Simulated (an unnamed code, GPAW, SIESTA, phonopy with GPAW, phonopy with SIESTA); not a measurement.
# Si3Pb (Fm-3m): modes at Γ in several programs

Is this structure of Si3Pb (Fm-3m) stable at the zone centre, and do the programs agree?

Main program and level: unnamed code; DFT PBEsol, scalar-relativistic, plane waves, PAW (first level).

The structure was built from a prototype and need not be the compound's stable phase.

## (1) The structure

It takes space group Fm-3m (No. 225, cubic). Conventional cell: a = 6.633 Å, b = 6.633 Å, c = 6.633 Å, α = 90.00°, β = 90.00°, γ = 90.00°. Nearest to Pb lie 14 Si at 2.87 to 3.32 Å. Nearest to Si lie 8 Si at 2.87 Å and 6 Pb at 3.32 Å. Nearest to Si lie 4 Pb at 2.87 Å and 4 Si at 2.87 Å. Farther neighbours are not listed.

As a file:

```cif
data_structure
_symmetry_space_group_name_H-M 'P 1'
_symmetry_Int_Tables_number 1
_cell_length_a 4.6903
_cell_length_b 4.6903
_cell_length_c 4.6903
_cell_angle_alpha 60.000
_cell_angle_beta 60.000
_cell_angle_gamma 60.000
_cell_volume 72.96
loop_
_atom_site_label
_atom_site_type_symbol
_atom_site_fract_x
_atom_site_fract_y
_atom_site_fract_z
_atom_site_occupancy
Pb1 Pb 0.00000 0.00000 0.00000 1
Si2 Si 0.50000 0.50000 0.50000 1
Si3 Si 0.75000 0.75000 0.75000 1
Si4 Si 0.25000 0.25000 0.25000 1
```

## (2) A first look

A cheap run with smearing and empty bands tells whether the crystal has a gap, which sets the smearing width and the k meshes later on.

File input.yaml:

```yaml
crystal:
  lattice:
    - [-3.31653774, 0.0, 3.31653774]
    - [0.0, 3.31653774, 3.31653774]
    - [-3.31653774, 3.31653774, 0.0]
  atoms:
    - { symbol: Pb, position: [0.0, 0.0, 0.0] }
    - { symbol: Si, position: [0.5, 0.5, 0.5] }
    - { symbol: Si, position: [0.75, 0.75, 0.75] }
    - { symbol: Si, position: [0.25, 0.25, 0.25] }
kpoints:
  mp_grid: { grid: [6, 6, 6] }
hamiltonian:
  xc: pbesol
scf:
  occupations: { method: gaussian, width: 0.1 }
output:
  forces: true
  stress: true
  eigenvalues: true
```

On the command line:

```bash
$ dft run input.yaml --threads 2 --pin off --max-ram 5120MiB --backend cpu --events-out ev --progress --plain --runs-dir out
```

Numbers of over 12 decimals in the logs are rounded to 6 here.

The log of the run:

```text
Engine: dft, aarch64-unknown-linux-gnu
Pseudopotentials: kind: paw
Pseudopotential: Pb, paw, valence charge 14, recommended cutoff 420 eV (normal), Pb.paw
Pseudopotential: Si, paw, valence charge 4, recommended cutoff 420 eV (normal), Si.paw
Functional definition: PBEsol
  exchange = pbesol_x
  correlation = pbesol_c
Crystal: 4 atoms, lattice volume = 72.960 Å³
Basis set: ecut = 420 eV, 1411 PW (Γ), exchange–correlation on 64×64×64 points (8 copies of the dense FFT grid, shifted against one another)
Bands: 17, of which v1, the nominal top of the filled ones, is band 13 counted from 1 (12 counted from 0)
Symmetry: 48 space group operations
Space group: Fm-3m (ITA 225), of the structure as read, at distance tolerance 4.2e-5 Å
k-points: 16 of 216
Non-local potential: Pb, projectors of the file, l = 0: 2, l = 1: 2, l = 2: 2, l = 3: 2
Non-local potential: Si, projectors of the file, l = 0: 2, l = 1: 2, l = 2: 2
[...]
Σ components = -13616.848386   (vs F -13616.848386, Δ=0.00e0)
--- Forces (eV/Å), atoms counted from 1 ---
  atom   1  Pb     0.00000000     0.00000000    -0.00000000
  atom   2  Si     0.00000000     0.00000000    -0.00000000
  atom   3  Si    -0.00000000    -0.00000000    -0.00000000
  atom   4  Si     0.00000000    -0.00000000    -0.00000000
  max |Σ_I F_I| component: 2.78e-17 eV/Å
--- Stress (GPa, compression-positive) ---
        3.424171      -0.000000       0.000000
        0.000000       3.424171      -0.000000
        0.000000       0.000000       3.424171
  P = ⅓ Tr σ = 3.4242 GPa (34.242 kbar)
--- Band table (eV; the first three rows and the last of 16) ---
  k-point 0: bands = [... 9 lower, 8.5618, 8.5618, 8.8699, 8.8699, 8.8699, 9.7707, 10.3131, 10.3131, ... 4 higher]
  k-point 1: bands = [... 9 lower, 7.8529, 8.0510, 8.4339, 9.4963, 9.4963, 10.2065, 10.2065, 11.6873, ... 4 higher]
  k-point 2: bands = [... 9 lower, 7.5282, 7.5282, 8.4939, 8.4939, 10.1062, 12.0135, 12.0135, 14.8080, ... 4 higher]
  k-point 15: bands = [... 9 lower, 7.2149, 7.3455, 10.4064, 10.4769, 13.4650, 14.0982, 14.3407, 14.7951, ... 4 higher]
[key lines of the parts left out:]
SCF converged after 6 iterations
Free energy (F): -13616.848386 eV
Fermi energy:    10.471330 eV
```

Run time: 0.97 s. Hardware: 2 threads of Arm Neoverse V2, shared host; peak memory 0.32 GiB; 1.8 s of CPU time.

Numbers from this step:

```yaml
pressure: 3.424 GPa
volume_per_atom: 18.24 Å³
gap_on_the_k_mesh: 0 eV
```

No gap opens on this mesh, so smearing is kept; the start stands at 3.4 GPa.

## (3) Relaxation

Harmonic phonons need atoms free of forces, and the cell at zero pressure is wanted, so the reference level first brings cell and atoms to rest.

input.yaml, as its differences from that of step 2:

```diff
@@ -11,3 +11,3 @@
 kpoints:
-  mp_grid: { grid: [6, 6, 6] }
+  mp_grid: { grid: [10, 10, 10] }
 hamiltonian:
@@ -20 +20,10 @@
   eigenvalues: true
+  write_density: true
+  write_potential: true
+  elf: true
+  volumetric_format: npy
+relax:
+  adjacent_minimum: "off"
+  f_tol: 0.005
+  max_steps: 80
+  cell: { stress_tol: 0.05 }
```

The log of the run:

```text
[...]
Crystal: 4 atoms, lattice volume = 72.960 Å³
Basis set: ecut = 420 eV, 1411 PW (Γ), exchange–correlation on 64×64×64 points (8 copies of the dense FFT grid, shifted against one another)
Bands: 17, of which v1, the nominal top of the filled ones, is band 13 counted from 1 (12 counted from 0)
Symmetry: 48 space group operations
[...]
k-points: 47 of 1000
[...]
SCF iter   1: F=—  HF=-13616.838432 eV  |F-HF|=—  |Δ(HF+E_count)|=         —  Δρ=2.19e-3  dr2=5.71e-3  ethr=1.77e-3  ⟨swp⟩=7.3  Hψ=10544  notcnv=0  defer=11
[...]
SCF iter   6: F=-13616.835699 eV  HF=-13616.835699 eV  |F-HF|=1.45e-8  |Δ(HF+E_count)|=   4.34e-8  Δρ=6.80e-6  dr2=2.10e-8  ethr=3.85e-10  ⟨swp⟩=13.5  Hψ=7216  notcnv=0
SCF 1 converged in 6 iterations: F = -13616.835699 eV  dr2 = 2.10e-8
[...]
relax step   1: F+E_penalty+E_count = -13616.83569859 eV  Δ(F+E_penalty+E_count) = +0.000e0 eV  max|allowed force component| = 8.674e-18 eV/Å  Δτ_max = 0.0000 Å  P = +2.564 GPa  Ω = 72.960 Å³  (6 SCF iters, dr2 threshold 1.00e-7 eV, accepted)
[...]
relax step   2: F+E_penalty+E_count = -13616.84197716 eV  Δ(F+E_penalty+E_count) = -6.279e-3 eV  max|allowed force component| = 5.493e-17 eV/Å  Δτ_max = 0.0000 Å  P = -1.805 GPa  Ω = 77.389 Å³  energy of the carried Pulay correction = -7.249e-4 eV  (5 SCF iters, dr2 threshold 4.00e-7 eV, accepted)
[...]
relax step   4: F+E_penalty+E_count = -13616.85393424 eV  Δ(F+E_penalty+E_count) = -6.699e-5 eV  max|allowed force component| = 2.660e-17 eV/Å  Δτ_max = 0.0000 Å  P = +0.005 GPa  Ω = 75.366 Å³  energy of the carried Pulay correction = -3.991e-4 eV  (3 SCF iters, dr2 threshold 3.52e-8 eV, accepted)
[...]
relax step   5: F+E_penalty+E_count = -13616.85438798 eV  Δ(F+E_penalty+E_count) = -4.537e-4 eV  max|allowed force component| = 2.891e-17 eV/Å  Δτ_max = 0.0000 Å  P = +0.013 GPa  Ω = 75.366 Å³  stress off target by 1.31e-2 GPa  SCF on the basis re-selected at this cell (its energy is not comparable with the rows above)  (4 SCF iters)
basis re-selected at this cell: Δ(F+E_penalty+E_count) = -4.537e-4 eV, ΔP = +0.008 GPa vs the last step (what re-selecting the basis moved, of the pressure what is left beyond the Pulay correction that the steps carried, after the strain that the cell walked since its last selection, with what the two solves' SCF thresholds leave and, on support functions, any second-order correction that the steps lacked; it is no m [...]
SCF converged after 4 iterations
Free energy (F): -13616.854388 eV
[...]
Internal energy: -13616.840107 eV  (E = F + TS)
E sigma→0 (E₀):  -13616.847248 eV
Entropy (-TS):   -0.014281 eV (-3.570 meV/atom)
Fermi energy:    10.451967 eV
[...]
--- Stress (GPa, compression-positive) ---
        0.013124       0.000000      -0.000000
        0.000000       0.013124      -0.000000
       -0.000000      -0.000000       0.013124
  P = ⅓ Tr σ = 0.0131 GPa (0.131 kbar)
--- Band table (eV; the first three rows and the last of 47) ---
  k-point 0: bands = [... 9 lower, 8.2072, 8.2072, 8.4794, 8.4794, 8.4794, 9.0480, 9.8713, 9.8713, ... 4 higher]
  k-point 1: bands = [... 9 lower, 7.7694, 7.7694, 8.1726, 9.0516, 9.0516, 9.6341, 9.6341, 9.9805, ... 4 higher]
  k-point 2: bands = [... 9 lower, 7.3977, 7.3977, 8.2116, 8.9076, 8.9076, 10.0912, 10.0912, 11.8125, ... 4 higher]
  k-point 46: bands = [... 9 lower, 7.4059, 7.4987, 9.2938, 9.3168, 12.9688, 13.7084, 13.7138, 14.1499, ... 4 higher]
--- Relaxed structure (4 steps of the walk, 4 accepted, 1 SCFs on fresh bases) ---
  F+E_penalty+E_count = -13616.85438798 eV   max|allowed force component| = 2.891e-17 eV/Å   (the final SCF, on the basis selected at the relaxed cell)
  cell:  # Å, volume = 75.3659 Å³
    - [-3.352599, 0, 3.352599]
    - [0, 3.352599, 3.352599]
    - [-3.352599, 3.352599, 0]
  atoms:
    - { symbol: Pb, position: [0, 0, 0] }
    - { symbol: Si, position: [0.5, 0.5, 0.5] }
    - { symbol: Si, position: [0.75, 0.75, 0.75] }
    - { symbol: Si, position: [0.25, 0.25, 0.25] }
```

The job ended after 11 s (2 threads; peak memory 0.39 GiB; 21 s of CPU time).

The steps of the relaxation:

```
step  energy less that of the first step (eV)  largest force component (eV/Å)  pressure (GPa)  volume (Å³)
   1                                   0.0000                          0.0000            2.56        72.96
   2                                  -0.0063                          0.0000           -1.80        77.39
   3                                  -0.0182                          0.0000           -0.12        75.50
   4                                  -0.0182                          0.0000            0.01        75.37
  5*                                  -0.0187                          0.0000            0.01        75.37
```

Relaxation steps marked * repeat the geometry before them on a plane-wave basis chosen anew for their cell, so energy and pressure can jump there.

The run keeps the 48 symmetry operations that it works with, so distortions that break them were not tested.

```
conventional cell, symmetrised  before  after  change
                         a (Å)   6.633  6.705  +1.1 %
                         b (Å)   6.633  6.705  +1.1 %
                         c (Å)   6.633  6.705  +1.1 %
              volume (Å³/atom)   18.24  18.84  +3.3 %
```

Final coordinates:

```xyz
4
Lattice="-3.3526 0.0000 3.3526 0.0000 3.3526 3.3526 -3.3526 3.3526 0.0000" Properties=species:S:1:pos:R:3 pbc="T T T"
Pb    0.0000    0.0000    0.0000
Si   -3.3526    3.3526    3.3526
Si   -5.0289    5.0289    5.0289
Si   -1.6763    1.6763    1.6763
```

Numbers from this step:

| Quantity | Value |
| --- | --- |
| pressure | 0.01312 GPa |
| volume per atom | 18.84 Å³ |

## (4) Tight relaxation

Linear response wants forces and stress near zero, so the relaxation is tightened. Mesh or smearing change with it, which can move the cell a little.

File input.yaml:

```yaml
crystal:
  lattice:
    - [-3.3525988506, 0.0, 3.3525988506]
    - [0.0, 3.3525988506, 3.3525988506]
    - [-3.3525988506, 3.3525988506, 0.0]
  atoms:
    - { symbol: Pb, position: [0.0, 0.0, 0.0] }
    - { symbol: Si, position: [0.5, 0.5, 0.5] }
    - { symbol: Si, position: [0.75, 0.75, 0.75] }
    - { symbol: Si, position: [0.25, 0.25, 0.25] }
kpoints:
  mp_grid: { grid: [10, 10, 10] }
hamiltonian:
  xc: pbesol
scf:
  occupations: { method: methfessel_paxton, width: 0.15 }
output:
  forces: true
  stress: true
  eigenvalues: true
relax:
  adjacent_minimum: "off"
  f_tol: 0.001
  max_steps: 60
  cell: { stress_tol: 0.01 }
```

The log of the run:

```text
[...]
Crystal: 4 atoms, lattice volume = 75.366 Å³
Basis set: ecut = 420 eV, 1459 PW (Γ), exchange–correlation on 64×64×64 points (8 copies of the dense FFT grid, shifted against one another)
Bands: 17, of which v1, the nominal top of the filled ones, is band 13 counted from 1 (12 counted from 0)
Symmetry: 48 space group operations
[...]
k-points: 47 of 1000
[...]
SCF iter   1: F=—  HF=-13616.851591 eV  |F-HF|=—  |Δ(HF+E_count)|=         —  Δρ=2.23e-3  dr2=6.85e-3  ethr=1.77e-3  ⟨swp⟩=7.3  Hψ=10359  notcnv=0
[...]
SCF iter   6: F=-13616.848511 eV  HF=-13616.848511 eV  |F-HF|=1.75e-8  |Δ(HF+E_count)|=   2.04e-8  S|Δr|=    0.00e0  Δρ=7.13e-6  dr2=2.42e-8  ethr=3.85e-10  ⟨swp⟩=9.4  Hψ=4947  notcnv=0
SCF 1 converged in 6 iterations: F = -13616.848511 eV  dr2 = 2.42e-8
[...]
relax step   1: F+E_penalty+E_count = -13616.84851122 eV  Δ(F+E_penalty+E_count) = +0.000e0 eV  max|allowed force component| = 7.517e-18 eV/Å  Δτ_max = 0.0000 Å  P = -0.003 GPa  Ω = 75.366 Å³  (6 SCF iters, dr2 threshold 1.00e-7 eV, accepted)
Bands: 21, of which v1, the nominal top of the filled ones, is band 13 counted from 1 (12 counted from 0)
[...]
eigensolver tolerance schedule: the retry pair's looser diagonalisation over-reported the residual by 2005.33 of it (diagonalisation noise at 0.14 of the residual, at the tolerance the schedule requests for it); recorded, not acted on — ethr = c·dr2/N_el stays at c = 1.0e-1
[...]
SCF 2 converged in 5 iterations: F = -13616.848511 eV  dr2 = 6.63e-13
relax step   2: F+E_penalty+E_count = -13616.84851123 eV  Δ(F+E_penalty+E_count) = -9.128e-9 eV  max|allowed force component| = 9.252e-18 eV/Å  Δτ_max = 0.0000 Å  P = -0.003 GPa  Ω = 75.366 Å³  stress off target by 2.55e-3 GPa  SCF on the basis re-selected at this cell (its energy is not comparable with the rows above)  (5 SCF iters)
[...]
SCF converged after 5 iterations
Stability not checked: this state was not tested for a lower state beside it, because cold or Methfessel-Paxton smearing, or corrected tetrahedra, fill the levels in a way that the test cannot read (fill_not_monotonic; see scf.lower_state_search)
Free energy (F): -13616.848511 eV
[...]
Internal energy: -13616.844801 eV  (E = F + TS)
E sigma→0 (E₀):  -13616.847584 eV
Entropy (-TS):   -0.003711 eV (-0.928 meV/atom)
Fermi energy:    10.455566 eV
[...]
--- Stress (GPa, compression-positive) ---
       -0.002545       0.000000      -0.000000
       -0.000000      -0.002545       0.000000
        0.000000       0.000000      -0.002545
  P = ⅓ Tr σ = -0.0025 GPa (-0.025 kbar)
--- Band table (eV; the first three rows and the last of 47) ---
  k-point 0: bands = [... 9 lower, 8.2070, 8.2070, 8.4797, 8.4797, 8.4797, 9.0481, 9.8714, 9.8714, ... 4 higher]
  k-point 1: bands = [... 9 lower, 7.7694, 7.7694, 8.1727, 9.0517, 9.0517, 9.6341, 9.6341, 9.9805, ... 4 higher]
  k-point 2: bands = [... 9 lower, 7.3978, 7.3978, 8.2116, 8.9077, 8.9077, 10.0913, 10.0913, 11.8125, ... 4 higher]
  k-point 46: bands = [... 9 lower, 7.4058, 7.4989, 9.2940, 9.3167, 12.9691, 13.7082, 13.7141, 14.1497, ... 4 higher]
--- Relaxed structure (1 steps of the walk, 1 accepted, 1 SCFs on fresh bases) ---
[...]
cell:  # Å, volume = 75.3659 Å³
    - [-3.3525988506, 0.0, 3.3525988506]
    - [0.0, 3.3525988506, 3.3525988506]
    - [-3.3525988506, 3.3525988506, 0.0]
  atoms:
    - { symbol: Pb, position: [0.0, 0.0, 0.0] }
    - { symbol: Si, position: [0.5, 0.5, 0.5] }
    - { symbol: Si, position: [0.750000, 0.750000, 0.750000] }
    - { symbol: Si, position: [0.25, 0.25, 0.25] }
```

Wall time 4.8 s (2 threads); peak memory 0.38 GiB; 9.2 s of CPU time.

Little changed from the start: no atom moved by 0.005 Å and no cell edge by 0.1 %.

Worked out from the results:

```
pressure : -0.002545 GPa
```

The pressure is down to 0.003 GPa, small enough for phonons.

## (5) Linear response in the unnamed code

Linear response needs no supercell and no finite shift, so it serves as the reference.

input.yaml, the sections that differ from step 4:

```yaml
scf:
  occupations: { method: fermi_dirac, width: 0.1 }
output:
  eigenvalues: true
phonons:
  method: dfpt
# crystal, kpoints, hamiltonian: as in step 4
# relax: removed
```

The log of the run:

```text
zone centre: on kpoints.mp_grid the ground state, and the responses unless they are solved on pairs of k-points, stand on 102 of the mesh's 1000 k-points, reduced under 8 symmetry operations, with k and −k counted as one. Each operation leaves every solved displacement unchanged or reverses it
[...]
Crystal: 4 atoms, lattice volume = 75.366 Å³
Basis set: ecut = 420 eV, 1459 PW (Γ), exchange–correlation on 64×64×64 points (8 copies of the dense FFT grid, shifted against one another)
Bands: 17, of which v1, the nominal top of the filled ones, is band 13 counted from 1 (12 counted from 0)
Symmetry: 48 space group operations
k-points: 102 of 1000 (irreducible under 8 space group operations, time reversal used)
[...]
SCF iter   1: F=—  HF=-13616.890635 eV  |F-HF|=—  |Δ(HF+E_count)|=         —  Δρ=2.17e-3  dr2=6.49e-3  ethr=1.77e-3  ⟨swp⟩=7.1  Hψ=22680  notcnv=0  defer=29
[...]
SCF iter   8: F=-13616.887632 eV  HF=-13616.887632 eV  |F-HF|=3.64e-12  |Δ(HF+E_count)|=  3.51e-10  Δρ=7.58e-8  dr2=3.56e-12  ethr=1.00e-12  ⟨swp⟩=9.6  Hψ=13123  notcnv=0
SCF 1 converged in 8 iterations: F = -13616.887632 eV  dr2 = 3.56e-12
[...]
DFPT response loops at Γ: preconditioner auto → Kerker (q_TF=auto, 2.285 Å⁻¹) (partly filled bands, converged f_vac=0.000); β = 1.00, the filter's whole step (`scf.mixing.beta` (0.50) is not read by the response loops under this deck's `scf.mixing.preconditioner`; to damp them name `kerker` or `kerker_dos`, under which they read `scf.mixing.beta`, and type it under 1.00, their step now; both keys bind the ground state too); Broyden in place of MSR1
SCF converged after 8 iterations
Free energy (F): -13616.887632 eV
[...]
Internal energy: -13616.813967 eV  (E = F + TS)
E sigma→0 (E₀):  -13616.850800 eV
Entropy (-TS):   -0.073664 eV (-18.416 meV/atom)
Fermi energy:    10.430164 eV
[...]
--- Band table (eV; the first three rows and the last of 102) ---
  k-point 0: bands = [... 9 lower, 8.2081, 8.2081, 8.4786, 8.4786, 8.4786, 9.0482, 9.8710, 9.8710, ... 4 higher]
  k-point 1: bands = [... 9 lower, 7.7695, 7.7695, 8.1728, 9.0516, 9.0516, 9.6337, 9.6337, 9.9807, ... 4 higher]
  k-point 2: bands = [... 9 lower, 7.3978, 7.3978, 8.2117, 8.9076, 8.9076, 10.0910, 10.0910, 11.8129, ... 4 higher]
  k-point 101: bands = [... 9 lower, 4.8759, 4.8759, 12.8429, 12.8429, 13.2045, 13.2045, 13.3080, 13.4498, ... 4 higher]
--- Phonons (Γ-DFPT): 3 representative perturbations + reference, on 102 of 1000 k-points (Σ response iterations 9) ---
  k mesh reduced under 8 symmetry operations, with k and −k counted as one. Each operation leaves every solved displacement unchanged or reverses it
  ASR residual: 6.631e-5 → 0.000e0 eV/Å²; symmetrization residual: 7.114e-6 eV/Å²
  ASR residual per site (eV/Å²): 6.63e-5 1.49e-5 1.20e-5 1.20e-5
  Γ frequencies (cm⁻¹): 0.00 0.00 0.00 86.57 86.57 86.57 157.51 157.51 157.51 167.83 167.83 167.83
  non-analytic LO–TO correction: not included (Born effective charges unavailable; polar crystals: no LO–TO splitting at Γ)
```

Run time: 25 s. Hardware: 2 threads; peak memory 0.76 GiB; 49 s of CPU time.

Worked out from the results:

```yaml
sum_rule_residual_before_enforcement: 6.63e-5 eV/Å²
highest_optical_zone_centre_mode_no_lo_to_term: 167.8 cm⁻¹
lowest_optical_zone_centre_mode: 86.57 cm⁻¹
```

No LO-TO term; unit eigenvectors of the mass-weighted matrix. Modes at Γ, with each element's share of the kinetic energy:

```
mode  frequency (cm⁻¹)  symmetry  Pb %  Si %
   1               0.0       T1u    71    29
   2               0.0       T1u    71    29
   3               0.0       T1u    71    29
   4              86.6       T1u     0   100
   5              86.6       T1u     0   100
   6              86.6       T1u     0   100
   7             157.5       T2g     0   100
   8             157.5       T2g     0   100
   9             157.5       T2g     0   100
  10             167.8       T1u    29    71
  11             167.8       T1u    29    71
  12             167.8       T1u    29    71
```

Displacements in mode 6 (86.6 cm⁻¹), the largest set to 1:
```
Pb1  0.00  0.01 -0.02
Si2 -0.06 -0.59  1.00
Si3  0.03  0.25 -0.43
Si4  0.03  0.25 -0.43
```

Displacements in mode 10 (167.8 cm⁻¹), the largest set to 1:
```
Pb1  0.00  0.01  0.38
Si2  0.00 -0.02 -0.81
Si3  0.00 -0.03 -1.00
Si4  0.00 -0.03 -1.00
```

The lowest optical mode at Γ lies at 87 cm⁻¹.

(Continued in part 2 of 3.)

[Host names and launcher messages were left out of these logs when they were recorded.]

[Logs are printed without paths, hosts, clocks, repeated set-up lines and the standing remarks that a program may print on its own settings, such as how far it seeks lower states.]

[Hosts, paths, dates, database ids (printed as entryN), source tags and the programs' standing remarks are cut or masked in the printed files.]
